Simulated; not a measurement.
# 3-layer 1T-SrBrI (AA) in a perpendicular field

Aim: how the 3-layer 1T-SrBrI (AA) screens a field along its normal, and what the field does to its bands. A positive field points along +c.

Program: an electronic-structure code. Level of theory: plane-wave DFT, PBE-D3(BJ), built-in PAW. Results are calculated unless marked as measured.

This is a report of a sequence of runs, with most program output left out.

## Step 1: The structure

The cell holds 9 atoms: 3 I, 3 Sr and 3 Br. Its edges and angles: a = 4.390 Å, b = 4.390 Å, c = 66.771 Å, α = 90.0°, β = 90.0°, γ = 120.0°. Regions: layer 1: 1T-SrBrI, 3 atoms (1 I, 1 Sr and 1 Br); layer 2: 1T-SrBrI, 3 atoms (1 I, 1 Sr and 1 Br); layer 3: 1T-SrBrI, 3 atoms (1 I, 1 Sr and 1 Br). Vacuum lies along c.

## Step 2: Relaxing the slab

The starting cell is a guess, so the in-plane lattice and the atoms are relaxed first, with the slab cut off from its images along the normal.

Contents of input.yaml:

```yaml
crystal:
  lattice:
    - [4.390315, 0.0, 0.0]
    - [-2.1951575, 3.8021243206, 0.0]
    - [0.0, 0.0, 66.7714121614]
  atoms:
    - { symbol: I, position: [0.6666666667, 0.3333333333, 0.3661746728] }
    - { symbol: Sr, position: [0.0, 0.0, 0.3969364682] }
    - { symbol: Br, position: [0.3333333333, 0.6666666667, 0.4229425409] }
    - { symbol: I, position: [0.6666666667, 0.3333333333, 0.471616066] }
    - { symbol: Sr, position: [0.0, 0.0, 0.5023778613] }
    - { symbol: Br, position: [0.3333333333, 0.6666666667, 0.528383934] }
    - { symbol: I, position: [0.6666666667, 0.3333333333, 0.5770574591] }
    - { symbol: Sr, position: [0.0, 0.0, 0.6078192544] }
    - { symbol: Br, position: [0.3333333333, 0.6666666667, 0.6338253272] }
  periodic: [true, true, false]
kpoints:
  mp_grid: { grid: [12, 12, 1] }
hamiltonian:
  xc: pbe
  dispersion: d3bj
scf:
  occupations: { method: fermi_dirac, width: 0.05 }
  convergence: { dr2_threshold: 1.0e-09 }
relax:
  f_tol: 0.004
  max_steps: 90
  cell: {}
output:
  write_potential: true
  write_density: true
  volumetric_format: npy
```

The run is started by

```console
$ dft run input.yaml --threads 4 --pin off --max-ram 12288MiB --backend cpu --events-out ev --progress --plain --runs-dir out
```

Elapsed: 4 min, on 4 threads of Intel Xeon 6975P-C (Granite Rapids), shared host; peak memory 2.8 GiB.

The steps of the relaxation:

| step | energy less that of the first step (eV) | largest force component (eV/Å) | volume (Å³) |
| --- | --- | --- | --- |
| 1 | 0.0000 | 0.3150 | 1114.58 |
| 2 | -0.1651 | 0.0336 | 1156.65 |
| 3 | -0.2259 | 0.0676 | 1194.74 |
| 4 | -0.2530 | 0.0366 | 1226.16 |
| 5 | -0.2572 | 0.0066 | 1240.13 |
| 6 | -0.2573 | 0.0035 | 1239.58 |
| 7* | -0.2590 | 0.0035 | 1239.58 |

Relaxation steps marked * repeat the geometry before them on a plane-wave basis chosen anew for their cell, so energy and pressure can jump there.

The run keeps the 6 symmetry operations that it works with, so distortions that break them were not tested.

| cell as run | before | after | change |
| --- | --- | --- | --- |
| a (Å) | 4.390 | 4.630 | +5.5 % |
| b (Å) | 4.390 | 4.630 | +5.5 % |

The atoms that moved most (Å, along periodic axes as changes of fractional coordinates times the final cell, across vacuum about the mean position):

| atom | dx | dy | dz | length |
| --- | --- | --- | --- | --- |
| Br9 | 0.000 | 0.000 | -0.723 | 0.723 |
| I1 | 0.000 | 0.000 | 0.710 | 0.710 |
| Sr2 | 0.000 | 0.000 | 0.539 | 0.539 |
| Sr8 | 0.000 | 0.000 | -0.503 | 0.503 |
| I7 | 0.000 | 0.000 | -0.327 | 0.327 |
| Br3 | 0.000 | 0.000 | 0.307 | 0.307 |
| Br6 | 0.000 | 0.000 | -0.218 | 0.218 |
| I4 | 0.000 | 0.000 | 0.197 | 0.197 |

Numbers from this step:

* gap on the k-mesh: 3.726 eV

The lattice constant a goes from 4.390 to 4.630 Å.

## Step 3: Atoms held, field 0, start network

A sawtooth potential applies the field, turning back in the middle of the vacuum. With the dipole correction the typed value is the field outside the slab. The induced dipole is small, so the SCF threshold is tight.

The cell differs from the one that the last finished run ended in (c 66.771 → 34.438 Å).

Contents of input.yaml:

```yaml
crystal:
  lattice:
    - [4.6299451271, 0.0, 0.0]
    - [-2.3149725636, 4.0096500982, 0.0]
    - [0.0, 0.0, 34.4384132065]
  atoms:
    - { symbol: I, position: [0.6666666667, 0.3333333333, 0.2613360826] }
    - { symbol: Sr, position: [0.0, 0.0, 0.3160105575] }
    - { symbol: Br, position: [0.3333333333, 0.6666666667, 0.3596726017] }
    - { symbol: I, position: [0.6666666667, 0.3333333333, 0.4508498486] }
    - { symbol: Sr, position: [0.0, 0.0, 0.5053031691] }
    - { symbol: Br, position: [0.3333333333, 0.6666666667, 0.54889133] }
    - { symbol: I, position: [0.6666666667, 0.3333333333, 0.6400698819] }
    - { symbol: Sr, position: [0.0, 0.0, 0.694612987] }
    - { symbol: Br, position: [0.3333333333, 0.6666666667, 0.7386639174] }
kpoints:
  mp_grid: { grid: [12, 12, 1] }
  band_path:
    path: [[0, 0, 0], [0.5, 0, 0], [0.33333333, 0.33333333, 0], [0, 0, 0]]
    npoints: 16
hamiltonian:
  xc: pbe
  dispersion: d3bj
scf:
  occupations: { method: fermi_dirac, width: 0.02585 }
  convergence: { dr2_threshold: 1.0e-10 }
efield:
  axis: 3
  dipole_correction: true
  ramp_position: 0.97
  ramp_width: 0.06
  amplitude: 0
output:
  dos: { projected: true, e_range: [-6, 5] }
  bader: true
  write_potential: true
  write_density: true
  volumetric_format: npy
  elf: true
```

The job ended after 49 s (4 threads; peak memory 2 GiB; 3.2 min of CPU time).

Numbers from this step:

```
dipole along the normal            : 0.1010 e·Å
gap along the path                 : 3.726 eV
smallest direct gap along the path : 3.774 eV
step between the vacuum levels     : -0.9845 eV
ionisation energy, upper face      : 6.015 eV
electron affinity, upper face      : 2.288 eV
ionisation energy, lower face      : 6.999 eV
gap, the smaller of path and mesh  : 3.726 eV
```

Running mean over a fixed 2.7 Å (it still follows the layers) of the planar mean; the ramp of the sawtooth is left out. Table of electron's electrostatic potential energy less the Fermi level by z:

| z (Å) | electron's electrostatic potential energy less the Fermi level (eV) |
| --- | --- |
| 4 | 5.14 |
| 5 | 5.13 |
| 6 | 5.09 |
| 7 | 4.37 |
| 8 | 2.35 |
| 9 | -0.208 |
| 10 | -4.21 |
| 11 | -5.71 |
| 12 | -5.02 |
| 13 | -0.559 |
| 14 | 1.57 |
| 15 | 0.739 |
| 16 | -2.69 |
| 17 | -5.27 |
| 18 | -6.56 |
| 19 | -2.81 |
| 20 | 0.234 |
| 21 | 1.37 |
| 22 | -0.795 |
| 23 | -4.82 |
| 24 | -6.29 |
| 25 | -5.83 |
| 26 | -1.15 |
| 27 | 2.44 |
| 28 | 4.06 |
| 29 | 4.15 |
| 30 | 4.15 |
| 31 | 4.15 |

The density of states has structure finer than the step of the table below, so its rows give means over 0.2 eV, whole bins alone (the curve runs from -6 to 3.15 eV). Peaks (eV: height): -4.13: 39.5, -3.99: 29.9, -3.93: 40.6, -2.99: 28.2, -2.91: 32.9, -2.66: 30.1, -2.55: 29.5.

The density of states by energy, zero at the Fermi level of the run, which the smearing sets inside the gap; means over each step:

| energy (eV) | density of states (states/eV a cell) |
| --- | --- |
| -4.8 | 0 |
| -4.6 | 3.53 |
| -4.4 | 9.13 |
| -4.2 | 12.7 |
| -4.0 | 19.6 |
| -3.8 | 13.1 |
| -3.6 | 14.4 |
| -3.4 | 9.04 |
| -3.2 | 10.6 |
| -3.0 | 15.6 |
| -2.8 | 16.5 |
| -2.6 | 19.0 |
| -2.4 | 12.5 |
| -2.2 | 11.4 |
| -2.0 | 4.11 |
| -1.8 | 0.331 |
| -1.6 | 0 |
| -1.4 | 0 |
| -1.2 | 0 |
| -1.0 | 0 |
| -0.8 | 0 |
| -0.6 | 0 |
| -0.4 | 0 |
| -0.2 | 0 |
| 0.0 | 0 |
| 0.2 | 0 |
| 0.4 | 0 |
| 0.6 | 0 |
| 0.8 | 0 |
| 1.0 | 0 |
| 1.2 | 0 |
| 1.4 | 0 |
| 1.6 | 0 |
| 1.8 | 0.150 |
| 2.0 | 2.26 |
| 2.2 | 3.70 |
| 2.4 | 5.31 |
| 2.6 | 6.28 |
| 2.8 | 8.05 |
| 3.0 | 8.79 |

Projected DOS per atom over height of the atomic layer and energy from the Fermi level. Layers: I Sr Br I Sr Br I Sr Br from below.

Ten even steps from '0' (0.0 states/eV) to '9' (6.9 states/eV), each cell a mean:
```
000000000
000000000
000000000
000000000
000000000
000000000
000000000
000000000
000000000
000000000
000000000
000000000
601000000
801901100
301401901
006101400
107208005
002106208
000001104
000000000
000000000
000000000
```
Columns: height of the atomic layer (Å) from 9 to 25.4 (not evenly spaced); rows upwards: energy from the Fermi level (eV) from -5.96 to 3.13.

Electronic bands along the path, in eV, zero at the Fermi level of the run, which the smearing sets inside the gap:

| point | band 48 | band 49 | band 50 | band 51 | band 52 | band 53 | band 54 | band 55 |
| --- | --- | --- | --- | --- | --- | --- | --- | --- |
| Γ | -2.24 | -2.11 | -1.86 | -1.86 | 1.91 | 2.44 | 2.79 | 2.79 |
| halfway | -2.43 | -2.41 | -2.13 | -2.05 | 2.18 | 2.52 | 2.89 | 2.98 |
| M | -2.55 | -2.55 | -2.31 | -2.21 | 1.86 | 2.21 | 2.59 | 3.62 |
| halfway | -2.65 | -2.58 | -2.44 | -2.31 | 2.28 | 2.60 | 2.98 | 3.42 |
| K | -2.65 | -2.65 | -2.61 | -2.37 | 2.99 | 3.01 | 3.33 | 3.36 |
| halfway | -2.54 | -2.44 | -2.18 | -2.16 | 2.49 | 2.74 | 2.88 | 3.08 |
| Γ | -2.24 | -2.11 | -1.86 | -1.86 | 1.91 | 2.44 | 2.79 | 2.79 |

Valence density in the ca plane at fractional y = 0.000, with atoms of Sr within 0.2 Å of it. It is the smooth field of the valence electrons, not physical close to the nuclei.

Values in e/Å³, 7 rows by 16 columns, each cell a mean:
```
0.0 0.0 0.0 0.0 0.0 0.0 0.7 2.2 0.5 0.0 0.0 0.0 0.1 1.7 1.6 0.1
0.0 0.0 0.0 0.0 0.0 0.1 0.2 0.5 0.1 0.0 0.0 0.0 0.1 0.3 0.3 0.1
0.0 0.0 0.0 0.0 0.1 0.2 0.1 0.1 0.1 0.1 0.0 0.1 0.2 0.1 0.1 0.1
0.0 0.0 0.0 0.0 0.1 0.2 0.1 0.1 0.1 0.1 0.0 0.2 0.2 0.1 0.1 0.2
0.0 0.0 0.0 0.0 0.0 0.1 0.1 0.1 0.1 0.1 0.0 0.1 0.1 0.1 0.1 0.1
0.0 0.0 0.0 0.0 0.0 0.0 0.3 0.9 0.2 0.0 0.0 0.0 0.1 0.7 0.6 0.1
0.0 0.0 0.0 0.0 0.0 0.0 0.9 2.3 0.6 0.0 0.0 0.0 0.1 1.9 1.8 0.1
```
Columns run along c (16.0 Å, from fractional 0.11 to 0.57 of the cell), rows up along a (4.6 Å). Atoms in or near the plane, at fractional coordinates: Sr at (0.32, 0.00), Sr at (0.51, 0.00).

ELF in the ca plane at fractional y = 0.000, with atoms of Sr within 0.2 Å of it. It is the smooth field of the valence electrons, not physical close to the nuclei.

Values, 7 rows by 16 columns, each cell a mean:
```
0.00 0.00 0.00 0.00 0.00 0.01 0.03 0.07 0.69 0.71 0.20 0.01 0.01 0.04 0.40 0.67
0.00 0.00 0.00 0.00 0.00 0.07 0.30 0.32 0.29 0.38 0.16 0.10 0.09 0.38 0.19 0.45
0.00 0.00 0.00 0.00 0.02 0.24 0.64 0.72 0.25 0.16 0.60 0.28 0.22 0.71 0.53 0.07
0.00 0.00 0.00 0.00 0.03 0.31 0.70 0.76 0.36 0.26 0.71 0.34 0.26 0.75 0.65 0.12
0.00 0.00 0.00 0.00 0.01 0.19 0.58 0.65 0.18 0.11 0.49 0.24 0.19 0.67 0.43 0.07
0.00 0.00 0.00 0.00 0.00 0.03 0.18 0.19 0.45 0.58 0.11 0.06 0.05 0.24 0.21 0.67
0.00 0.00 0.00 0.00 0.00 0.00 0.01 0.08 0.68 0.61 0.25 0.01 0.01 0.02 0.46 0.50
```
Columns run along c (16.0 Å, from fractional 0.06 to 0.52 of the cell), rows up along a (4.6 Å). Atoms in or near the plane, at fractional coordinates: Sr at (0.32, 0.00), Sr at (0.51, 0.00).

Electrostatic potential energy in the ca plane at fractional y = 0.000, with atoms of Sr within 0.2 Å of it. With pseudopotentials it is smooth inside the atoms' cores, unlike the true potential.

Ten even steps from '0' (-72 eV) to '9' (6 eV), each cell a mean:
```
99999999999999999999987200168999999999986100
99999999999999999999998632589999999999998523
99999999999999999999999887889999999999998878
99999999999999999999999999999999999999999999
99999999999999999999999999999999999999999999
99999999999999999999999999999999999999999999
99999999999999999999999999999999999999999999
99999999999999999999999999999999999999999999
99999999999999999999999988899999999999999888
99999999999999999999998766789999999999998766
99999999999999999999997400378999999999987200
99999999999999999999986100068999999999985000
```
Columns run along c (16.0 Å, from fractional 0.06 to 0.52 of the cell; values clipped at the 3rd and 97th percentile), rows up along a (4.6 Å). Atoms in or near the plane, at fractional coordinates: Sr at (0.32, 0.00), Sr at (0.51, 0.00).

The gap is 3.73 eV, with the valence edge 6.01 eV and the conduction edge 2.29 eV under the upper vacuum level. Spin-orbit coupling, left out in this run, matters for the bands of elements this heavy.

## Step 4: Atoms held, field 0.1 V/Å

Edit input.yaml of step 3 so:

```diff
@@ -31,6 +31,4 @@
   ramp_width: 0.06
-  amplitude: 0
+  amplitude: 0.1
 output:
-  dos: { projected: true, e_range: [-6, 5] }
-  bader: true
   write_potential: true
@@ -38,2 +36 @@
   volumetric_format: npy
-  elf: true
```

It took 42 s on 4 threads; peak memory 1.8 GiB; 2.7 min of CPU time.

The dipole is 0.239 e·Å, 0.138 e·Å from its value without field, and the gap 4.133 eV.

## Step 5: Atoms held, field -0.1 V/Å

Edit input.yaml of step 4 so:

```diff
@@ -31,3 +31,3 @@
   ramp_width: 0.06
-  amplitude: 0.1
+  amplitude: -0.1
 output:
```

The job ended after 42 s (4 threads; peak memory 1.7 GiB; 2.7 min of CPU time).

The dipole is -0.0372 e·Å, -0.138 e·Å from its value without field, and the gap 3.291 eV.

## Step 6: Atoms held, field 0.5 V/Å

Edit input.yaml of step 5 so:

```diff
@@ -29,5 +29,5 @@
   dipole_correction: true
-  ramp_position: 0.97
-  ramp_width: 0.06
-  amplitude: -0.1
+  ramp_position: 0.9206
+  ramp_width: 0.1532
+  amplitude: 0.5
 output:
```

Run time: 43 s. Hardware: 4 threads; peak memory 1.7 GiB; 2.8 min of CPU time.

The dipole is 0.793 e·Å, 0.692 e·Å from its value without field, and the gap 3.207 eV.

## Step 7: Single point, field -0.3 V/Å

Edit input.yaml of step 6 so:

```diff
@@ -29,6 +29,8 @@
   dipole_correction: true
-  ramp_position: 0.9206
-  ramp_width: 0.1532
-  amplitude: 0.5
+  ramp_position: 0.966
+  ramp_width: 0.0625
+  amplitude: -0.3
 output:
+  dos: { projected: true, e_range: [-6, 5] }
+  bader: true
   write_potential: true
@@ -36 +38,2 @@
   volumetric_format: npy
+  elf: true
```

The job ended after 59 s (4 threads; peak memory 2 GiB; 3.9 min of CPU time).

The dipole is -0.314 e·Å, -0.415 e·Å from its value without field, and the gap 2.357 eV.

## Step 8: Response, atoms held

This step: plane-wave DFT, PBE-D3(BJ), built-in PAW; response to a field along the normal, atoms held.

The dipoles give the slope, and the difference of two potentials shows where the field is screened.

Numbers from this step:

- equivalent conductor thickness p/(ε₀AE): 13.47 Å
- distance between the outer atoms: 16.44 Å

Dipole of the cell against applied field:

| applied field (V/Å) | dipole of the cell (e·Å) |
| --- | --- |
| -0.300 | -0.314 |
| -0.100 | -0.0372 |
| 0.000 | 0.101 |
| 0.100 | 0.239 |
| 0.500 | 0.793 |

Local field over the applied field, running mean. From the potentials at -0.1 and 0.1 V/Å; running mean over 2.5 Å. Table of local field over applied field by z:

| z (Å) | local field over applied field |
| --- | --- |
| 5 | 0.996 |
| 6 | 0.965 |
| 7 | 0.799 |
| 8 | 0.483 |
| 9 | 0.231 |
| 10 | 0.221 |
| 11 | 0.268 |
| 12 | 0.296 |
| 13 | 0.411 |
| 14 | 0.450 |
| 15 | 0.317 |
| 16 | 0.209 |
| 17 | 0.248 |
| 18 | 0.279 |
| 19 | 0.342 |
| 20 | 0.453 |
| 21 | 0.404 |
| 22 | 0.240 |
| 23 | 0.223 |
| 24 | 0.265 |
| 25 | 0.287 |
| 26 | 0.454 |
| 27 | 0.742 |
| 28 | 0.946 |
| 29 | 0.994 |
| 30 | 0.999 |

[end of part 1 of 2]

[Logs are printed without paths, hosts, clocks, repeated set-up lines and the standing remarks that a program may print on its own settings, such as how far it seeks lower states.]

[Hosts, paths, dates, database ids (printed as entryN), source tags and the programs' standing remarks are cut or masked in the printed files.]

[Maps of the electrostatic potential energy from the program leave out the sawtooth potential of an applied field or a dipole correction, so their vacuum need not be flat; planar profiles and work functions include it.]

[The density of states shown here was stored with 400 of the rows of the run's finer table, so its peaks can read low, often by over a quarter, or be missed, and its means over a window can be off by a tenth or more.]
